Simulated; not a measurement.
Records of electronic-structure calculations.

```
Mn2Nb in the C11b ordering: lattice stability ahead of a resistivity run
1.0
     3.00621    0.00000    0.00000
     0.00000    3.00621    0.00000
     1.50311    1.50311    4.45805
Nb Mn
1 2
Direct
  0.00000 0.00000 0.00000
  0.67244 0.67244 0.65512
  0.32756 0.32756 0.34488
# method: DFT PBE, scalar-relativistic, plane waves, PAW
# program: unnamed code
# settings of one run: cutoff 420 eV, 8×8×8 k-mesh, Gaussian occupations, smearing width 0.15 eV, collinear spin, 2×2×2 q-mesh, starting moments -0.23 1.01 1.01 μB
# cost: 7 runs, 9.7 min in all on 4 threads of Arm Neoverse V2, shared host (the runs of this entry)
# notes: The structure was built from a prototype and need not be the compound’s stable phase. The run is spin-polarised, with a total moment of 1.41 μB a cell (absolute 2.07). The program’s warnings: phonon interpolation lacks quadrupole term, unstable at wavevector and vibrations at or below zero. The structure is a hand-built model. The structure was built by hand as an ordered model, and its stability against other phases was not tested.
# phonon run of the rows without a label of their own: PBE, q 2×2×2, k 8×8×8
# softest mode on the q mesh: -140 cm⁻¹ at q = (0.5, 0, 0)
# highest frequency, solved or plainly interpolated: 470 cm⁻¹
```

[Logs are printed without paths, hosts, clocks, repeated set-up lines and the standing remarks that a program may print on its own settings, such as how far it seeks lower states.]

[Hosts, paths, dates, database ids (printed as entryN), source tags and the programs' standing remarks are cut or masked in the printed files.]
